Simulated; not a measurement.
# Calculated records

### Zn in Cu(100), 2x2: scattering by a point defect

The cell holds 56 atoms: 55 Cu and 1 Zn. Cell: a = 5.112 Å, b = 5.112 Å, c = 25.305 Å, α = 90.0°, β = 90.0°, γ = 90.0°. It derives from Cu. Regions: lead, 32 atoms (32 Cu); scattering region, 24 atoms (23 Cu and 1 Zn). The structure is stacked along c, and the current runs across the ab planes.

* method: plane-wave DFT, PBE, PAW files; relaxation with the lead's layers held; PAW set soft_1 (and 2 further levels or steps)
* program: unnamed code
* settings of one run: cutoff 420 eV, 4×4×1 k-mesh, Fermi-Dirac occupations, smearing width 0.1 eV, face Cu(100), defect Zn, site substitutional, lateral cell 2x2, PAW set soft 1
* cost: 3 runs, 8.7 min in all on 4 threads of Intel Xeon Platinum 8375C at 2.90GHz (Ice Lake), shared host (the runs of this entry)
* notes: This run has no spin polarisation although its electron count is odd. The program’s warnings: symmetry narrowed by constraints.
* share of channels that pass, rigid: 0.965
* area resistance, rigid: 0.0334 fΩ m²
* resistivity per at.% from the area resistance, times 3/4, rigid: 0.555 µΩ cm
* share of channels that pass, relaxed: 0.950
* area resistance, relaxed: 0.0476 fΩ m²
* resistivity per at.% from the area resistance, times 3/4, relaxed: 0.790 µΩ cm

The plane of defects adds 0.048 fΩ m². Scaled to one atomic per cent that is 1.1 µΩ cm as it stands and 0.79 with the factor 3/4 for isotropic scattering on a spherical Fermi surface. These are rough estimates of the dilute value, not bounds. One Zn in each 2x2 cell reflects 5.0 % of the lead's channels.

[Hosts, paths, dates, database ids (printed as entryN), source tags and the programs' standing remarks are cut or masked in the printed files.]
